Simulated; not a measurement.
# From PBE to G0W0: GaN (honeycomb bilayer)

How far does one-shot GW move the PBE gap of GaN (honeycomb bilayer)?

Main program and level: unnamed code; PBE, then G0W0 on it, plane waves, PAW.

### Step 1. The starting structure

The cell holds 4 atoms: 2 Ga and 2 N. Its edges and angles: a = 3.267 Å, b = 3.267 Å, c = 28.100 Å, α = 90.0°, β = 90.0°, γ = 120.0°. Regions: layer 1 (GaN-hc), 2 atoms (1 Ga and 1 N); layer 2 (GaN-hc), 2 atoms (1 Ga and 1 N). Vacuum lies along c.

The structure was relaxed with PBE-D3(BJ). The runs that relaxed it are not among those shown. The Coulomb interaction is cut off across the vacuum.

### Step 2. The PBE band structure

Levels along a band path, at the cheap level, show where the edges lie and whether the meshes to come will hold them.

This step: DFT, PBE, plane waves, PAW; PAW set soft_1.

Input file input.yaml:

```yaml
crystal:
  lattice:
    - [3.2666679666, 0.0, 0.0]
    - [-1.6333339833, 2.8290174448, 0.0]
    - [0.0, 0.0, 28.1]
  atoms:
    - { symbol: Ga, position: [0.3333333333, 0.6666666667, 0.4589579169] }
    - { symbol: "N", position: [0.6666666667, 0.3333333333, 0.4564219099] }
    - { symbol: Ga, position: [0.6666666667, 0.3333333333, 0.5410420831] }
    - { symbol: "N", position: [0.3333333333, 0.6666666667, 0.5435780901] }
  periodic: [true, true, false]
kpoints:
  mp_grid: { grid: [6, 6, 1] }
  band_path:
    path:
      - [0, 0, 0]
      - [0.5, 0, 0]
      - [0.3333333333333, 0.3333333333333, 0]
      - [0, 0, 0]
    npoints: 10
hamiltonian:
  xc: pbe
  pseudopotentials: { kind: paw, paw: { folder: soft_1 } }
scf:
  occupations: { method: fermi_dirac, width: 0.02 }
  n_extra_bands: 5
output:
  eigenvalues: true
  write_density: true
  write_potential: true
  elf: true
  volumetric_format: npy
```

On the command line:

```sh
dft run input.yaml --threads 4 --pin off --max-ram 17510MiB --backend cpu --events-out ev --progress --plain --runs-dir out
```

Numbers of over 12 decimals in the logs are rounded to 6 here.

The log of the run:

```text
scf.n_extra_bands = 5 over 18 filled bands (N_el = 36.0): the run solves 23 bands
Engine: dft, aarch64-unknown-linux-gnu
Pseudopotentials: kind: paw
Pseudopotential: Ga, paw, valence charge 13, recommended cutoff 420 eV (normal), soft_1/Ga.paw
Pseudopotential: N, paw, valence charge 5, recommended cutoff 420 eV (normal), soft_1/N.paw
Functional definition: PBE
  parameter kappa = 0.804
  parameter beta = 0.066725
  exchange = pbe_x(kappa = kappa, mu = beta*pi^2/3)
  correlation = pbe_c(beta = beta)
Crystal: 4 atoms, lattice volume = 259.685 Å³
Basis set: ecut = 420 eV, 5169 PW (Γ)
Bands: 23, of which v1, the nominal top of the filled ones, is band 18 counted from 1 (17 counted from 0)
Symmetry: 12 space group operations
Space group: P-3m1 (ITA 164), of the structure as read, at distance tolerance 6.4e-5 Å
k-points: 7 of 36
Non-local potential: Ga, projectors of the file, l = 0: 2, l = 1: 2, l = 2: 3, l = 3: 1
Non-local potential: N, projectors of the file, l = 0: 2, l = 1: 2, l = 2: 1
PAW form: soft (Blöchl's): semilocal exchange-correlation on the pseudo side does not see the compensation charge
PAW one-centre angular grid: Ga, 590 points (default); XC on 64 Gauss nodes
PAW one-centre angular grid: N, 110 points (default); XC on 64 Gauss nodes
Initial density: superposition of atomic densities (neutral atoms: chi_scale 0, normalization atom)
Initial wavefunctions: pseudopotential atomic-orbital guess
Functional: x = pbe(κ = 0.804, μ = 0.219515), c = pbe(β = 0.066725)
SCF iter   1: F=—  HF=-8339.372222 eV  |F-HF|=—  |Δ(HF+E_count)|=         —  Δρ=7.25e-2  dr2=1.67e1  ethr=3.10e-3  ⟨swp⟩=10.1  Hψ=1036  notcnv=0
preconditioner: auto → none  [insulator: Δε(μ)=3.920 eV  Ē_g=15.917 eV  σ=0.020 eV  W_gap=1.00  n_scr=16 (ndim 8)  ℏωp=13.8 eV  f_vac=0.756  D(μ)=0.00/eV (n_scr^D=0)  ε∞_Penn≈1.8]
SCF iter   2: F=—  HF=-8336.012646 eV  |F-HF|=—  |Δ(HF+E_count)|=    3.36e0  Δρ=4.93e-2  dr2=5.14e0  ethr=3.10e-3  ⟨swp⟩=4.3  Hψ=473  notcnv=0  defer=7
SCF iter   3: F=—  HF=-8334.674036 eV  |F-HF|=—  |Δ(HF+E_count)|=    1.34e0  Δρ=1.19e-2  dr2=1.96e-1  ethr=3.10e-3  ⟨swp⟩=3.4  Hψ=426  notcnv=0  defer=7
SCF iter   4: F=—  HF=-8334.710955 eV  |F-HF|=—  |Δ(HF+E_count)|=   3.69e-2  Δρ=4.20e-3  dr2=1.51e-1  ethr=5.44e-4  ⟨swp⟩=5.3  Hψ=472  notcnv=0  defer=7
SCF iter   5: F=—  HF=-8334.661860 eV  |F-HF|=—  |Δ(HF+E_count)|=   4.91e-2  Δρ=1.25e-3  dr2=7.23e-3  ethr=4.19e-4  ⟨swp⟩=4.6  Hψ=404  notcnv=0  defer=7
SCF iter   6: F=—  HF=-8334.659772 eV  |F-HF|=—  |Δ(HF+E_count)|=   2.09e-3  Δρ=3.93e-4  dr2=4.12e-4  ethr=2.01e-5  ⟨swp⟩=3.7  Hψ=406  notcnv=0  defer=7
SCF iter   7: F=—  HF=-8334.659851 eV  |F-HF|=—  |Δ(HF+E_count)|=   7.82e-5  Δρ=3.42e-4  dr2=5.97e-4  ethr=1.14e-6  ⟨swp⟩=3.6  Hψ=410  notcnv=0  defer=7
SCF iter   8: F=—  HF=-8334.659624 eV  |F-HF|=—  |Δ(HF+E_count)|=   2.26e-4  Δρ=4.75e-5  dr2=5.72e-6  ethr=1.14e-6  ⟨swp⟩=2.9  Hψ=317  notcnv=0  defer=7
SCF iter   9: F=—  HF=-8334.659627 eV  |F-HF|=—  |Δ(HF+E_count)|=   2.27e-6  Δρ=8.25e-6  dr2=2.60e-7  ethr=1.59e-8  ⟨swp⟩=3.0  Hψ=348  notcnv=0  defer=7
SCF iter  10: F=-8334.659626 eV  HF=-8334.659626 eV  |F-HF|=1.89e-9  |Δ(HF+E_count)|=   1.20e-7  Δρ=7.21e-7  dr2=1.37e-9  ethr=2.78e-10  ⟨swp⟩=15.6  Hψ=862  notcnv=0
SCF 1 converged in 10 iterations: F = -8334.659626 eV  dr2 = 1.37e-9
  greatest PAW one-centre occupation: 0.995 electrons in one spin orbital (limit 2), on the Ga atom at site 2 (counted from 0), in its partial waves of l = 2
NSCF: frozen V_eff on 31 k-points
WARN: The output density's exchange-correlation potential varies sharply where the density is thin. Do not read a vacuum level from v_tot or v_xc, or from such a field of the output density. On a cell that repeats whose density bears no net charge and no dipole along the vacuum's axis use v_es (v_loc + v_h of the components); under efield.dipole_correction with no amplitude use v_es + v_field, which holds any externa [...]
SCF converged after 10 iterations
Free energy (F): -8334.659626 eV
Harris-Foulkes:  -8334.659626 eV  (|F-HF|=1.89e-9)
Internal energy: -8334.659626 eV  (E = F + TS)
E sigma→0 (E₀):  -8334.659626 eV
Fermi energy:    -4.322488 eV
--- Per-component energies (eV) ---
  E_band       = -547.222776
  E_kinetic    = 478.836375
  E_local      = -73914.252273  (includes V_loc(G=0)·N_el)
  E_nonlocal   = -110.378029
  E_hartree    = 37063.746312
  E_xc         = -243.336325
  E_vxc        = -259.950907  (∫ρ·V_xc dr)
  E_paw        = -4247.383719  (= ΣΔE_a)
  E_vpaw       = -868.970929  (= ΣTr[D̂ρ^β])
  E_aug_tail   = 0.001391  (compensation charges beyond the density's cutoff)
  E_ewald      = 32638.106641
  E_smearing   = -0.000000  (= −TS)
  E_closure    = 0.000000  (closes the sum)
  Σ components = -8334.659626   (vs F -8334.659626, Δ=0.00e0)
--- Band table (eV; the first three rows and the last of 7) ---
  k-point 0: bands = [... 14 lower, -6.2516, -6.2516, -5.6725, -5.6725, -3.2904, -1.6960 (-1.6960°), -0.5524 (-0.5553°), -0.2365, ... 1 higher]
  k-point 1: bands = [... 14 lower, -7.3362, -6.7954, -6.0793, -5.7244, -1.9285, -1.0085 (-1.0085°), 0.0929 (0.0891°), 0.3227, ... 1 higher]
  k-point 2: bands = [... 14 lower, -7.8029, -7.6976, -6.8246, -5.4283, -0.9581, -0.4908, 0.4890 (0.4890°), 1.4898, ... 1 higher]
  k-point 6: bands = [... 14 lower, -10.3622, -9.0110, -6.0216, -6.0216, 0.6992, 0.6992, 2.4330, 2.5477, ... 1 higher]
  ° read free of the cell's end (the report's vacuum.weakly_bound_levels)
```

Run time: 3.4 s. Hardware: 4 threads of Arm Neoverse N1, shared host; peak memory 0.52 GiB.

In the SCF lines HF is the Harris–Foulkes energy and dr2 the Hartree energy of the density residual, in eV; the loop may stop once dr2 is under the threshold and the program's other checks hold. Hψ counts applications of the Hamiltonian.

Numbers from this step:

```yaml
filled_bands: 18
gap: 2.041 eV
valence_top_at: k = (0.200, 0.200, 0.000)
conduction_bottom_at: Γ
least_direct_gap: 2.382 eV
cell_height: 28.1 Å
thickness_between_outer_atoms: 2.449 Å
ionisation_potential_top_face: 5.331 eV
electron_affinity_top_face: 3.290 eV
```

The gap is indirect, with the least direct gap 0.34 eV higher.

Electronic bands along the path, in eV, zero at the top of the highest nominally filled band:

```tsv
point	band 15	band 16	band 17	band 18	band 19	band 20	band 21	band 22
Γ	-0.92	-0.92	-0.34	-0.34	2.04	3.64	4.78	5.09
halfway	-2.77	-1.94	-1.13	-0.20	4.19	4.52	5.75	6.30
M	-2.76	-1.84	-1.63	-0.28	4.04	5.33	6.26	6.30
halfway	-3.89	-2.81	-1.32	-0.28	4.98	6.19	6.61	7.11
K	-5.03	-3.68	-0.69	-0.69	6.03	6.03	7.76	7.88
halfway	-2.84	-2.41	-1.74	-0.06	4.79	4.80	6.47	6.64
Γ	-0.92	-0.92	-0.34	-0.34	2.04	3.64	4.78	5.09
```

ELF in the ca plane at fractional y = 0.333, with atoms of N and Ga within 0.2 Å of it. It is the smooth field of the valence electrons, not physical close to the nuclei.

Values, 5 rows by 16 columns, each cell a mean:
```
0.00 0.00 0.00 0.00 0.00 0.02 0.23 0.68 0.69 0.23 0.18 0.21 0.06 0.00 0.00 0.00
0.00 0.00 0.00 0.00 0.00 0.04 0.34 0.72 0.54 0.31 0.05 0.18 0.06 0.00 0.00 0.00
0.00 0.00 0.00 0.00 0.00 0.02 0.23 0.68 0.69 0.24 0.17 0.21 0.06 0.00 0.00 0.00
0.00 0.00 0.00 0.00 0.00 0.01 0.07 0.26 0.26 0.18 0.49 0.37 0.07 0.01 0.00 0.00
0.00 0.00 0.00 0.00 0.00 0.01 0.07 0.24 0.24 0.18 0.49 0.37 0.07 0.01 0.00 0.00
```
Columns run along c (16.0 Å, from fractional 0.17 to 0.74 of the cell), rows up along a (3.3 Å). Atoms in or near the plane, at fractional coordinates: N at (0.46, 0.67), Ga at (0.54, 0.67).

Electrostatic potential energy in the ca plane at fractional y = 0.333, with atoms of N and Ga within 0.2 Å of it. With pseudopotentials it is smooth inside the atoms' cores, unlike the true potential.

Ten even steps from '0' (-16 eV) to '9' (1 eV), each cell a mean:
```
99999999999999999999852477522225899999999999
99999999999999999999500056259951689999999999
99999999999999999999300036179981689999999999
99999999999999999999600057249952689999999999
99999999999999999999853477622236899999999999
99999999999999999998742357776678999999999999
99999999999999999988631257887789999999999999
99999999999999999998753467765578999999999999
```
Columns run along c (16.0 Å, from fractional 0.17 to 0.74 of the cell; values clipped at the 3rd and 97th percentile), rows up along a (3.3 Å). Atoms in or near the plane, at fractional coordinates: N at (0.46, 0.67), Ga at (0.54, 0.67).

### Step 3. The quasiparticle correction

G0W0 replaces the xc potential by the self-energy, built once from these orbitals. Only a window of levels is corrected, while the sums run over the empty bands that the input names. This step takes PAW set soft_1 files.

This step: G0W0 on PBE, plane waves, PAW; PAW set soft_1.

input.yaml, the sections that differ from step 2:

```yaml
kpoints:
  mp_grid: { grid: [6, 6, 1] }
scf:
  occupations: { method: fixed }
  convergence: { dr2_threshold: 1.0e-10 }
gw:
  n_empty_bands: 383
  ecut_chi: 75.0
  qp_bands: [v2, c2]
  qp_kpoints: band_edges
  screening: { model: contour_deformation }
# crystal, hamiltonian: as in step 2
# output: removed
```

The log of the run:

```text
[...]
Crystal: 4 atoms, lattice volume = 259.685 Å³
Basis set: ecut = 420 eV, 5169 PW (Γ)
Bands: 22, of which v1, the nominal top of the filled ones, is band 18 counted from 1 (17 counted from 0)
Symmetry: 12 space group operations
[...]
k-points: 7 of 36
[...]
SCF iter   1: F=—  HF=-8339.372362 eV  |F-HF|=—  |Δ(HF+E_count)|=         —  Δρ=7.25e-2  dr2=1.67e1  ethr=3.10e-3  ⟨swp⟩=6.0  Hψ=762  notcnv=0  defer=12
[...]
SCF iter  13: F=-8334.659626 eV  HF=-8334.659626 eV  |F-HF|=1.82e-11  |Δ(HF+E_count)|=  2.00e-11  Δρ=7.72e-8  dr2=1.45e-11  ethr=1.00e-12  ⟨swp⟩=10.0  Hψ=776  notcnv=0
SCF 1 converged in 13 iterations: F = -8334.659626 eV  dr2 = 1.45e-11
[...]
NSCF: frozen V_eff on 7 k-points
G₀W₀ screening: q 1/7
[... further progress lines ...]
SCF converged after 13 iterations
Free energy (F): -8334.659626 eV
[...]
Internal energy: -8334.659626 eV  (E = F + TS)
E sigma→0 (E₀):  -8334.659626 eV
Fermi energy:    -5.394666 eV
[...]
--- Band table (eV; the first three rows and the last of 7) ---
  k-point 0: bands = [... 14 lower, -6.2516, -6.2516, -5.6725, -5.6725, -3.2904, -1.6960 (-1.6960°), -0.5524, -0.2365]
  k-point 1: bands = [... 14 lower, -7.3363, -6.7954, -6.0793, -5.7244, -1.9285, -1.0085 (-1.0085°), 0.0929, 0.3227]
  k-point 2: bands = [... 14 lower, -7.8029, -7.6976, -6.8246, -5.4283, -0.9581, -0.4908, 0.4890, 1.4898]
  k-point 6: bands = [... 14 lower, -10.3622, -9.0110, -6.0216, -6.0216, 0.6992, 0.6992, 2.4331, 2.5477]
  ° read free of the cell's end (the report's vacuum.weakly_bound_levels)
--- G₀W₀: contour deformation, 6 samples at zero and on the imaginary axis and 2 off it, 36 q-points, 383 empty bands' worth ---
  eigenvalues of the whole cell's RPA ε∞ on this k-mesh (on a slab, of 1 + 4πα/V) = 1.1558, 2.1101, 2.1101; static W/v taken at q = 0 is 0.638529
  bands read: the sum over 401 bands ends inside a degenerate multiplet in 1 slot, whose members it reads at an even weight; the widest, k=0: bands 401 to 402 (counted from 1) at 1/2 each
  gw.qp_kpoints: band_edges: 7 of 7 stored k-points solved, in 1 pass; an edge of the gap read off the rows below is read off those points alone
    ik  band        ε_KS         Σx   Σc(E_QP)       V_xc       Z   E_QP_lin       E_QP  E_QP is
     0    17     -5.6725   -24.1480     2.9837   -20.4514  0.7591    -6.3967    -6.3853  root
     0    18     -5.6725   -24.1480     2.9837   -20.4514  0.7591    -6.3967    -6.3853  root
     0    19     -3.2904    -9.8368    -2.9932   -13.7728  0.8024    -2.3289    -2.3476  root
     0    20     -1.6960   -11.1663    -3.2834   -15.7317  0.7817    -0.3687    -0.4140  root
     1    17     -6.0793   -23.5364     3.0573   -19.7427  0.7566    -6.8283    -6.8155  root
     1    18     -5.7244   -20.5003     3.0175   -16.7167  0.7491    -6.5057    -6.4904  root
     1    19     -1.9285    -9.6816    -2.9603   -13.6319  0.7962    -0.9156    -0.9386  root
     1    20     -1.0085    -8.2771    -2.9766   -12.3024  0.7945     0.0697     0.0402  root
     2    17     -6.8246   -22.5097     3.2128   -18.5304  0.7508    -7.6061    -7.5911  root
     2    18     -5.4283   -21.2436     3.1270   -17.4011  0.7459    -6.1566    -6.1436  root
     2    19     -0.9581    -7.5725    -3.4506   -11.9189  0.7998    -0.0427    -0.0623  root
     2    20     -0.4908    -8.8947    -3.5779   -13.5409  0.7898     0.6087     0.5774  root
     3    17     -6.9608   -20.4628     3.3808   -16.2071  0.7340    -7.8589    -7.8357  root
     3    18     -5.6145   -21.4799     3.2126   -17.5110  0.7440    -6.3860    -6.3709  root
     3    19     -1.2940    -7.9349    -3.6056   -12.3782  0.8034    -0.4402    -0.4564  root
     3    20      0.0034    -9.6269    -3.8946   -14.6546  0.7866     1.1716     1.1365  root
     4    17     -7.0664   -22.2829     3.2208   -18.2458  0.7495    -7.9006    -7.8827  root
     4    18     -5.3947   -21.1273     3.0940   -17.3254  0.7470    -6.1150    -6.1025  root
     4    19     -0.5401    -8.3012    -3.2400   -12.5616  0.7921     0.5089     0.4803  root
     4    20     -0.5339    -6.0099    -3.0743    -9.9115  0.8036     0.3099     0.2934  root
     5    17     -6.9551   -20.3947     3.3523   -16.1569  0.7352    -7.8632    -7.8406  root
     5    18     -5.4672   -21.6405     3.1929   -17.7360  0.7444    -6.1915    -6.1787  root
     5    19     -0.3426    -6.8211    -3.5926   -11.2526  0.7970     0.5133     0.4964  root
     5    20      0.6983    -7.7933    -3.7640   -12.6177  0.7736     1.7922     1.7587  root
     6    17     -6.0216   -21.1646     3.2305   -17.1519  0.7421    -6.8205    -6.8038  root
     6    18     -6.0216   -21.1646     3.2305   -17.1519  0.7421    -6.8205    -6.8038  root
     6    19      0.6992    -6.7949    -3.8399   -11.5711  0.7809     1.6606     1.6355  root
     6    20      0.6992    -6.7949    -3.8399   -11.5711  0.7809     1.6606     1.6355  root
```

Run time: 2.3 min. Hardware: 4 threads; peak memory 1.9 GiB.

This step gave:

- bands summed: 401
- plane waves in the screening matrix: 363
- q-points in the mesh: 36
- G0W0 gap on the mesh: 3.755 eV
- k of the valence top: 0.1667, 0.1667, 0
- k of the conduction bottom: 0, 0, 0
- starting gap on the mesh: 2.104 eV
- Z at the valence top: 0.7470
- Z at the conduction bottom: 0.8024
- least direct G0W0 gap on the computed points: 4.038 eV

The gap on the mesh goes from 2.10 eV to 3.75 eV, a correction of +1.65 eV. Between the two edge states, bare exchange in place of the xc potential would open the gap by 7.74 eV, and correlation takes back 6.09 eV. The start differs from the 2.04 eV found before because this mesh misses an edge.

(Part 1 of 2 ends here.)

[Paths, hosts, dates, memory and timing lines, banners, echoed tables and standing remarks are left out of the program output.]

[Logs are printed without paths, hosts, clocks, repeated set-up lines and the standing remarks that a program may print on its own settings, such as how far it seeks lower states.]

[Runs of the session that timed out or met a known fault of the program may be left out.]

[Cells called generated may have been cut or substituted from an entry of the Crystallography Open Database or the Materials Project.]

[Hosts, paths, dates, database ids (printed as entryN), source tags and the programs' standing remarks are cut or masked in the printed files.]
